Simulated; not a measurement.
# Sn wire along [111], 74 atoms a period, H-terminated: bands by functional, part 2 of 2

Wanted: the relaxed geometry and the bands of the Sn wire along [111], 74 atoms a period, H-terminated.

DFT PBE, plane waves, PAW; relaxation of a wire's period; PAW set soft_1 (the session's first sound run).

So far. Step 2 (Relaxing the period): The cell's length comes to 11.506 Å with spin left out.

**3. The wire at its relaxed period (continued)**

Level of this step: DFT PBE, plane waves, PAW; bands of a perfect wire; PAW set soft_1.

The electronic bands at the labelled points (eV, zero at the Fermi level; v1 is the highest filled band, c1 the lowest empty one):

| point | v4 | v3 | v2 | v1 | c1 | c2 | c3 | c4 |
| --- | --- | --- | --- | --- | --- | --- | --- | --- |
| Γ | -0.82 | -0.69 | -0.69 | -0.30 | 0.30 | 0.95 | 0.95 | 1.04 |
| halfway | -0.94 | -0.88 | -0.71 | -0.71 | 0.71 | 0.75 | 0.75 | 0.79 |
| Z | -0.88 | -0.88 | -0.88 | -0.88 | 0.59 | 0.59 | 0.61 | 0.88 |

The gap is 0.599 eV, with spin left out.

On this path the gap is direct, 0.60 eV, with the valence top at Γ and the conduction bottom at Γ.

**4. Another level of theory, cutoff 500 eV, k-mesh 1×1×6**

This step: DFT r2SCAN, plane waves, PAW; bands of a perfect wire at the PBE geometry; PAW set soft_1.

The atoms stay at the PBE geometry and the functional changes. r2SCAN also reads the kinetic-energy density; it often gives larger moments and wider gaps than PBE, at a higher cost. Against the first PBE run of this kind, the cutoff is 500 eV against 420 and the mesh along the wire has 6 points against 7.

File input.yaml:

```yaml
crystal:
  lattice:
    - [23.765, 0.0, 0.0]
    - [0.0, 26.389, 0.0]
    - [0.0, 0.0, 11.5057130487]
  atoms:
    - { symbol: Sn, position: [0.205360226, 0.346808191, 0.001086616] }
    - { symbol: Sn, position: [0.20517233, 0.653290235, 0.002297268] }
    - { symbol: Sn, position: [0.302853158, 0.499930857, 3.7958e-05] }
    - { symbol: Sn, position: [0.401486243, 0.65378485, 3.7172e-05] }
    - { symbol: Sn, position: [0.499989866, 0.806380886, 0.001086463] }
    - { symbol: Sn, position: [0.499989866, 0.49999994, 0.999859854] }
    - { symbol: Sn, position: [0.598493488, 0.65378485, 3.7172e-05] }
    - { symbol: Sn, position: [0.20517233, 0.346709765, 0.247702732] }
    - { symbol: Sn, position: [0.205360226, 0.653191809, 0.248913384] }
    - { symbol: Sn, position: [0.302853158, 0.500069143, 0.249962042] }
    - { symbol: Sn, position: [0.401486243, 0.34621515, 0.249962828] }
    - { symbol: Sn, position: [0.401355631, 0.653717365, 0.24996224] }
    - { symbol: Sn, position: [0.499989866, 0.193619114, 0.248913537] }
    - { symbol: Sn, position: [0.499989866, 0.80658115, 0.247703077] }
    - { symbol: Sn, position: [0.499989866, 0.50000006, 0.250140146] }
    - { symbol: Sn, position: [0.598493488, 0.34621515, 0.249962828] }
    - { symbol: Sn, position: [0.5986241, 0.653717365, 0.24996224] }
    - { symbol: Sn, position: [0.697126573, 0.500069143, 0.249962042] }
    - { symbol: Sn, position: [0.794807402, 0.346709765, 0.247702732] }
    - { symbol: Sn, position: [0.794619505, 0.653191809, 0.248913384] }
    - { symbol: H, position: [0.146092708, 0.478807723, 0.283822208] }
    - { symbol: H, position: [0.302666299, 0.234583122, 0.283817882] }
    - { symbol: H, position: [0.343416241, 0.786604644, 0.283815761] }
    - { symbol: H, position: [0.656563491, 0.786604644, 0.283815761] }
    - { symbol: H, position: [0.697313433, 0.234583122, 0.283817882] }
    - { symbol: H, position: [0.853887024, 0.478807723, 0.283822208] }
    - { symbol: H, position: [0.145473452, 0.315675002, 0.299165032] }
    - { symbol: H, position: [0.145190899, 0.623674775, 0.300679568] }
    - { symbol: H, position: [0.203662502, 0.714877385, 0.300682235] }
    - { symbol: H, position: [0.441520422, 0.161450833, 0.300685859] }
[... 80 atom lines left out ...]
    - { symbol: Sn, position: [0.401355631, 0.346282635, 3.776e-05] }
    - { symbol: Sn, position: [0.499989866, 0.19341885, 0.002296923] }
    - { symbol: Sn, position: [0.5986241, 0.346282635, 3.776e-05] }
    - { symbol: Sn, position: [0.697126573, 0.499930857, 3.7958e-05] }
    - { symbol: Sn, position: [0.794619505, 0.346808191, 0.001086616] }
    - { symbol: Sn, position: [0.794807402, 0.653290235, 0.002297268] }
kpoints:
  mp_grid: { grid: [1, 1, 6] }
  band_path: { path: ["Γ", Z], npoints: 90 }
scf:
  occupations: { method: fermi_dirac, width: 0.05 }
hamiltonian:
  xc: r2scan
  pseudopotentials: { kind: paw, paw: { folder: soft_1 } }
```

Run with:

```sh
$ dft run input.yaml --threads 16 --pin off --max-ram 61440MiB --backend cuda --events-out ev --progress --plain --runs-dir out --max-vram 78GiB
```

Numbers of over 12 decimals in the logs are rounded to 6 here.

The log of the run:

```text
[...]
Crystal: 116 atoms, lattice volume = 7215.631 Å³
Basis set: ecut = 500 eV, 183083 PW (Γ), exchange–correlation on 720×800×360 points (64 copies of the dense FFT grid, shifted against one another)
Bands: 655, of which v1, the nominal top of the filled ones, is band 539 counted from 1 (538 counted from 0)
Symmetry: 4 space group operations
[...]
k-points: 4 of 6
[...]
SCF iter   1: F=—  HF=-447520.173592 eV  |F-HF|=—  |Δ(HF+E_count)|=         —  Δρ=2.41e-2  dr2=4.35e1  dr2_τ=3.55e-1  ethr=3.10e-3  ⟨swp⟩=6.5  Hψ=13231  notcnv=0  defer=133
[...]
SCF iter   6: F=—  HF=-447514.218718 eV  |F-HF|=—  |Δ(HF+E_count)|=   4.20e-2  Δρ=2.44e-4  dr2=4.29e-3  dr2_τ=9.15e-5  ethr=3.52e-6  ⟨swp⟩=2.0  Hψ=3009  notcnv=0  defer=346
[...]
SCF iter  11: F=—  HF=-447514.235132 eV  |F-HF|=—  |Δ(HF+E_count)|=   5.36e-6  Δρ=1.99e-6  dr2=1.67e-6  dr2_τ=7.90e-9  ethr=5.48e-10  ⟨swp⟩=2.2  Hψ=2829  notcnv=0  defer=346
[...]
SCF iter  13: F=-447514.235133 eV  HF=-447514.235133 eV  |F-HF|=3.77e-8  |Δ(HF+E_count)|=   3.59e-7  Δρ=3.84e-7  dr2=6.24e-8  dr2_τ=2.68e-10  ethr=9.28e-12  ⟨swp⟩=17.5  Hψ=11535  notcnv=0
SCF 1 converged in 13 iterations: F = -447514.235133 eV  dr2 = 6.24e-8
[...]
the band table was solved once the SCF had ended and its energy, with any forces and stress, was formed, with the checks that follow a solve (10586 applications of the Hamiltonian). They found nothing against the state; the energy, forces and stress were not computed again (output.eigenvalues in the input reference)
[...]
SCF converged after 13 iterations
[...]
```

It took 1.8 min on 1 × NVIDIA GB200 with 16 threads of Arm Neoverse V2, shared host; peak memory 11 GiB.

Numbers from this step:

```
band gap : 0.8712 eV
```

Electronic bands along the path, in eV, zero at the Fermi level; v1 is the highest filled band, c1 the lowest empty one:

| point | v4 | v3 | v2 | v1 | c1 | c2 | c3 | c4 |
| --- | --- | --- | --- | --- | --- | --- | --- | --- |
| Γ | -0.97 | -0.84 | -0.84 | -0.43 | 0.44 | 1.06 | 1.06 | 1.15 |
| halfway | -1.11 | -1.02 | -0.87 | -0.87 | 0.82 | 0.85 | 0.85 | 0.90 |
| Z | -1.05 | -1.05 | -1.05 | -1.05 | 0.68 | 0.68 | 0.70 | 0.99 |

The gap is 0.871 eV, against 0.599 eV under PBE at the relaxed period.

**5. Summary of results**

```json
{"cell length, PBE": "11.51 Å", "gap, PBE": "0.599 eV", "gap, r2SCAN": "0.871 eV"}
```

What this shows: Under PBE the cell's length is 11.51 Å, and a gap of 0.60 eV makes it a semiconductor. At the relaxed period the wire is gapped under every functional, from 0.60 eV (PBE) to 0.87 eV (r2SCAN). Weak screening in one dimension makes quasiparticle gaps larger than the semilocal gaps, as a rule.

[Logs are printed without paths, hosts, clocks, repeated set-up lines and the standing remarks that a program may print on its own settings, such as how far it seeks lower states.]

[Hosts, paths, dates, database ids (printed as entryN), source tags and the programs' standing remarks are cut or masked in the printed files.]
